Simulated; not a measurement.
# MgI2/MgI2 (1T multilayer): the gap up the ladder of methods

Wanted: a ladder of band gaps for MgI2/MgI2 (1T multilayer), from density functionals to G0W0.

Calculated with an electronic-structure code; density functionals, hybrids and G0W0, plane waves, PAW.

Report form: the programs' logs are mostly left out.

## Step 1: The structure

The cell holds 6 atoms: 2 Mg and 4 I. Its edges and angles: a = 4.067 Å, b = 4.067 Å, c = 43.100 Å, α = 90.0°, β = 90.0°, γ = 120.0°. It derives from I2Mg1. Regions: layer 1 (MgI2), 3 atoms (1 Mg and 2 I); layer 2 (MgI2), 3 atoms (1 Mg and 2 I). Vacuum lies along c.

The structure was relaxed with PBEsol-D3(BJ). At the settings of the band run the largest force is still 0.07 eV/Å. The runs that relaxed it are not among those shown. Spin-orbit coupling is left out unless a step names it. The default PAW set here is soft_2. Its files were made with PBE. The Coulomb interaction is cut off across the vacuum.

## Step 2: PBEsol on the 6×6×1 mesh

Levels along a band path and on the mesh show where this functional puts the band edges.

This step: DFT, PBEsol, plane waves, PAW.

File input.yaml:

```yaml
crystal:
  lattice:
    - [4.0666847973, 0.0, 0.0]
    - [-2.0333423986, 3.5218523436, 0.0]
    - [0.0, 0.0, 43.1]
  atoms:
    - { symbol: Mg, position: [0.0, 0.0, 0.4233971977] }
    - { symbol: I, position: [0.3333333333, 0.6666666667, 0.4622465358] }
    - { symbol: I, position: [0.6666666667, 0.3333333333, 0.384465235] }
    - { symbol: Mg, position: [0.0, 0.0, 0.5766028023] }
    - { symbol: I, position: [0.3333333333, 0.6666666667, 0.615534765] }
    - { symbol: I, position: [0.6666666667, 0.3333333333, 0.5377534642] }
  periodic: [true, true, false]
kpoints:
  mp_grid: { grid: [6, 6, 1] }
  band_path:
    path:
      - [0, 0, 0]
      - [0.5, 0, 0]
      - [0.3333333333333, 0.3333333333333, 0]
      - [0, 0, 0]
    npoints: 10
hamiltonian:
  xc: pbesol
scf:
  occupations: { method: fermi_dirac, width: 0.02 }
  n_extra_bands: 6
output:
  eigenvalues: true
  forces: true
  stress: true
  write_density: true
  write_potential: true
  elf: true
  volumetric_format: npy
```

Launch:

```console
$ dft run input.yaml --threads 8 --pin off --max-ram 17510MiB --backend cpu --events-out ev --progress --plain --runs-dir out
```

Run time: 6 s. Hardware: 8 threads of Arm Neoverse V1, shared host; peak memory 1.7 GiB.

Numbers from this step:

| Property | Result |
| --- | --- |
| filled bands | 44 |
| gap | 3.530 eV |
| valence top at | Γ |
| conduction bottom at | M |
| least direct gap | 3.978 eV |
| cell height | 43.1 Å |
| thickness between outer atoms | 9.959 Å |
| ionisation potential (top face) | 6.246 eV |
| electron affinity (top face) | 2.716 eV |

Over mesh and path the gap is 3.530 eV, from k = Γ to k = (0.500, 0.000, 0.000). The least direct gap found is 3.978 eV, at k = Γ.

## Step 3: PBEsol+SOC on the 6×6×1 mesh

This run has two-component orbitals with spin-orbit coupling.

This step: DFT, PBEsol with spin-orbit coupling, plane waves, PAW.

input.yaml, as its differences from that of step 2:

```diff
@@ -16,8 +16,4 @@
   band_path:
-    path:
-      - [0, 0, 0]
-      - [0.5, 0, 0]
-      - [0.3333333333333, 0.3333333333333, 0]
-      - [0, 0, 0]
-    npoints: 10
+    path: [[0.0, 0.0, 0.0], [0.5, 0.0, 0.0], [0.3333333333, 0.3333333333, 0.0]]
+    npoints: 1
 hamiltonian:
@@ -25,4 +21,7 @@
 scf:
-  occupations: { method: fermi_dirac, width: 0.02 }
-  n_extra_bands: 6
+  occupations: { method: fixed }
+  n_extra_bands: 12
+magnetization:
+  noncollinear: true
+  spin_orbit: true
 output:
```

Run time: 35 s. Hardware: 8 threads; peak memory 4.5 GiB; 4.5 min of CPU time.

Numbers from this step:

* gap: 3.165 eV
* valence top at: Γ
* conduction bottom at: M
* least direct gap: 3.616 eV
* cell height: 43.1 Å
* thickness between outer atoms: 9.959 Å
* ionisation potential (top face): 5.871 eV
* electron affinity (top face): 2.706 eV

Over mesh and listed points the gap is 3.165 eV, from k = Γ to k = (0.500, 0.000, 0.000). The least direct gap found is 3.616 eV, at k = Γ. PBEsol+SOC against PBEsol: 3.165 − 3.530 = −0.365 eV, with the same mesh, set of files (read in its fully relativistic form for the spin-orbit run) and cutoff, and both edges at the same k points. The spin-orbit run sees mesh and listed points alone, so its gap is an upper bound: the coupling can move an edge off these points, and the change over the zone, its sign included where it is small, is not known.

## Step 4: HSE06 on the 3×3×1 mesh

HSE06 mixes in a quarter of exact exchange at short range.

This step: DFT, HSE06, plane waves, PAW.

input.yaml, as its differences from that of step 3:

```diff
@@ -14,3 +14,3 @@
 kpoints:
-  mp_grid: { grid: [6, 6, 1] }
+  mp_grid: { grid: [3, 3, 1] }
   band_path:
@@ -19,16 +19,7 @@
 hamiltonian:
-  xc: pbesol
+  xc: hse06
 scf:
   occupations: { method: fixed }
-  n_extra_bands: 12
-magnetization:
-  noncollinear: true
-  spin_orbit: true
+  n_extra_bands: 6
 output:
   eigenvalues: true
-  forces: true
-  stress: true
-  write_density: true
-  write_potential: true
-  elf: true
-  volumetric_format: npy
```

Elapsed: 50 s, on 8 threads; peak memory 5 GiB; 5.9 min of CPU time.

This step gave:

| Item | Value |
| --- | --- |
| gap | 4.553 eV |
| valence top at | Γ |
| conduction bottom at | M |
| least direct gap | 5.066 eV |
| ionisation potential (top face) | 6.860 eV |
| electron affinity (top face) | 2.307 eV |
| exact-exchange fraction | 0.25 |

Over mesh and listed points the gap is 4.553 eV, from k = Γ to k = (0.500, 0.000, 0.000). The least direct gap found is 5.066 eV, at k = (0.500, 0.000, 0.000). On the 3×3×1 mesh alone the same run gives 4.953 eV, so that mesh misses an edge of HSE06: 4.953 − 4.553 = +0.400 eV. HSE06 against PBEsol: 4.553 − 3.530 = +1.023 eV. The runs also differ in mesh (6×6×1 and 3×3×1), so how much of this comes from the functional alone is not known.

## Step 5: G0W0@PBEsol, 3×3×1 mesh, 734 empty bands, screening to 65 eV

G0W0 replaces the xc potential by a self-energy built once from the orbitals of the start. Levels are corrected in the window of bands that the input names, at points of the mesh.

This step: G0W0 on PBEsol, plane waves, PAW.

input.yaml, as its differences from that of step 4:

```diff
@@ -15,11 +15,12 @@
   mp_grid: { grid: [3, 3, 1] }
-  band_path:
-    path: [[0.0, 0.0, 0.0], [0.5, 0.0, 0.0], [0.3333333333, 0.3333333333, 0.0]]
-    npoints: 1
 hamiltonian:
-  xc: hse06
+  xc: pbesol
 scf:
   occupations: { method: fixed }
-  n_extra_bands: 6
-output:
-  eigenvalues: true
+  convergence: { dr2_threshold: 1.0e-10 }
+gw:
+  n_empty_bands: 734
+  ecut_chi: 65.0
+  qp_bands: [v2, c2]
+  qp_kpoints: band_edges
+  screening: { model: contour_deformation }
```

It took 98 s on 8 threads; peak memory 5.8 GiB; 12 min of CPU time.

Numbers from this step:

- bands summed: 778
- plane waves in the screening matrix: 759
- G0W0 gap over the corrected points: 5.571 eV
- k of the valence top: 0, 0, 0
- k of the conduction bottom: 0, 0.3333, 0
- starting gap on the mesh: 3.885 eV
- Z at the valence top: 0.7881
- Z at the conduction bottom: 0.8058
- least direct G0W0 gap over the corrected points: 5.670 eV

Over all 3 irreducible mesh points the G0W0 gap is 5.571 eV, from k = Γ to k = (0.000, 0.333, 0.000). The PBEsol gap of this run on the mesh is 3.885 eV. The two states that bound the G0W0 gap lie that far apart at the start, so the correction of the gap is 5.571 − 3.885 = +1.686 eV.

## Step 6: All levels together

Each gap is the least one over the points named; times are wall times on shared hosts, not benchmarks. A G0W0 time includes the run's own self-consistent start. Runs with listed points see these and the mesh alone, so an edge that moves elsewhere is missed. Rows marked * are further runs, not shown as steps, whose inputs differ from the G0W0 step on the same start in the columns given; solver thresholds can differ too.

```
       level   mesh       files, cutoff  bands summed, screening                         points  gap (eV)  valence top      conduction bottom  least direct gap (eV)  time
      PBEsol  6×6×1  soft_2 PAW, 420 eV                        -                  mesh and path     3.530            Γ  (0.500, 0.000, 0.000)                  3.978   6 s
  PBEsol+SOC  6×6×1  soft_2 PAW, 420 eV                        -         mesh and listed points     3.165            Γ  (0.500, 0.000, 0.000)                  3.616  35 s
       HSE06  3×3×1  soft_2 PAW, 420 eV                        -         mesh and listed points     4.553            Γ  (0.500, 0.000, 0.000)                  5.066  50 s
G0W0@PBEsol*  3×3×1  soft_2 PAW, 420 eV               346, 36 eV  all 3 irreducible mesh points     5.439            Γ  (0.000, 0.333, 0.000)                  5.479  23 s
 G0W0@PBEsol  3×3×1  soft_2 PAW, 420 eV               778, 65 eV  all 3 irreducible mesh points     5.571            Γ  (0.000, 0.333, 0.000)                  5.670  98 s
```

## Step 7: Outcome

```
PBEsol, over mesh and path                                         : 3.530 eV
PBEsol+SOC, over mesh and listed points                            : 3.165 eV
HSE06, over mesh and listed points                                 : 4.553 eV
G0W0@PBEsol (778 bands, 3×3×1), over all 3 irreducible mesh points : 5.571 eV
known limits                                                       : finite bands, screening cutoff and k mesh; no spin-orbit coupling in G0W0; screening cutoff under 40 eV in some runs
```

The rows run from 3.165 eV (PBEsol+SOC) to 5.571 eV (G0W0@PBEsol (778 bands, 3×3×1)). They differ in mesh, bands and screening cutoff of G0W0 and the points over which the gap was sought as well as in level, so only pairs that share these are like for like. PBEsol+SOC against PBEsol: 3.165 − 3.530 = −0.365 eV, with the same mesh, set of files (read in its fully relativistic form for the spin-orbit run) and cutoff, and both edges at the same k points. The spin-orbit run sees mesh and listed points alone, so its gap is an upper bound: the coupling can move an edge off these points, and the change over the zone, its sign included where it is small, is not known. G0W0@PBEsol (778 bands, 3×3×1) moves the gap of its own start on the mesh by 5.571 − 3.885 = +1.686 eV, between the same two levels. Over mesh and path, PBEsol puts the conduction bottom at k = (0.500, 0.000, 0.000), where no G0W0 correction was computed. The G0W0 gap over the whole zone is therefore not known from this run; at its settings it can only be equal to or under the 5.571 eV found, and no correction is carried over from another point. For the start itself the gap is 3.530 eV over mesh and path and 3.885 eV on the mesh of the G0W0 run, in runs that differ in mesh (6×6×1 and 3×3×1). What spin-orbit coupling does to the G0W0 levels was not computed, so no sum with the G0W0 gap is formed. For G0W0@PBEsol: from 346 bands and 36 eV to 778 bands and 65 eV the gap moves by 5.571 − 5.439 = +0.132 eV; bands and screening cutoff rise together, so their parts are not told apart. Two runs can't test a law of convergence, so the limit is not known. The G0W0 runs are scalar-relativistic. No pair of G0W0 runs that differ in the mesh alone is shown (3×3×1 is a supercell whose nearest images lie 12 Å apart), so the error from the mesh is not known here. G0W0 is shown with one set of atomic data (soft_2 PAW), so the error from the files is not known here. A screening cutoff under 40 eV is crude: G0W0@PBEsol with 346 bands at 36 eV.

[Paths, hosts, dates, memory and timing lines, banners, echoed tables and standing remarks are left out of the program output.]

[Logs are printed without paths, hosts, clocks, repeated set-up lines and the standing remarks that a program may print on its own settings, such as how far it seeks lower states.]

[Runs of the session that timed out or met a known fault of the program may be left out.]

[Cells called generated may have been cut or substituted from an entry of the Crystallography Open Database or the Materials Project.]

[Hosts, paths, dates, database ids (printed as entryN), source tags and the programs' standing remarks are cut or masked in the printed files.]
